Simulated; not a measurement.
# AgGeF3 (model cell, started as cubic perovskite with Ge in the octahedra), mode at Γ of 189.9i cm⁻¹, pattern of space group no. 99: energy from the parent against largest atomic shift, fitted and tested on a withheld row

System: AgGeF3 (model cell, started as cubic perovskite with Ge in the octahedra), mode at Γ of 189.9i cm⁻¹, pattern of space group no. 99, 1 Ag, 1 Ge and 3 F in the cell. Cell as run: a = 4.264, b = 4.264, c = 4.264 Å, angles 90.0, 90.0, 90.0°, 5 atoms. From the study “AgGeF3 (model cell, started as cubic perovskite with Ge in the octahedra): following an unstable mode”.

Method: DFT PBEsol, scalar-relativistic, plane waves, PAW; PAW set soft_1. Settings shared by all rows: cutoff 420 eV. Each path keeps the symmetry of its pattern, so a lower phase may lie along a pattern not tried. The starting cell was built on a prototype and not taken from a measurement, so the phase need not exist.

The table, with one value held back:

| largest atomic shift (Å) | energy from the parent (meV/atom) |
| --- | --- |
| 0 | 0.00 |
| 0.04 | -0.50 |
| 0.08 | ? |
| 0.14 | -4.79 |
| 0.22 | -6.82 |
| 0.32 | 5.75 |

Choose a law, fit it, and give the withheld energy from the parent (largest atomic shift = 0.08 Å).

**Law.** Measured from the parent, where it is zero, the energy is expanded in even powers of the amplitude, as for a mode whose two signs are alike. In symbols, E = c2 u² + c4 u⁴ + c6 u⁶, with energy from the parent in meV/atom.

**Fit.** Least squares on 4 rows gives c2 = -314.279, c4 = 3550.44 and c6 = 654.853.

```csv
largest atomic shift (Å),computed,fit,computed − fit
0.04,-0.50,-0.494,-0.006
0.14,-4.79,-4.791,0.001
0.22,-6.82,-6.820,0.000
0.32,5.75,5.750,0.000
```

The quadratic term is negative, so the parent is unstable along this mode; the fit's minimum lies at u = 0.209 Å, 6.9 meV/atom down.

**Prediction.** At largest atomic shift = 0.08 Å the law predicts -1.866 meV/atom. The computed value is -1.87 meV/atom, within one unit of its last digit of the prediction. The row lies between fitted rows, so this is an interpolation.

Wall times in the study that this comes from, which may hold more runs than are used here (PBEsol, AgGeF3, 5 atoms, cutoff 420 eV), all on 4 threads of Arm Neoverse V2, shared host:

| run | k-mesh | q-mesh | runs | wall time |
| --- | --- | --- | --- | --- |
| SCF | 4×4×4 | – | 1 | 0.77 s |
| cell relaxation | 8×8×8 | – | 2 | 3.2 to 10 s each |
| DFPT phonons | 8×8×8 | – | 1 | 40 s |
| DFPT phonons | 8×8×8 | 4×4×4 | 1 | 16 min |
| SCF | 8×8×8 | – | 6 | 1.7 to 6.5 s each |

[Logs are printed without paths, hosts, clocks, repeated set-up lines and the standing remarks that a program may print on its own settings, such as how far it seeks lower states.]

[Hosts, paths, dates, database ids (printed as entryN), source tags and the programs' standing remarks are cut or masked in the printed files.]
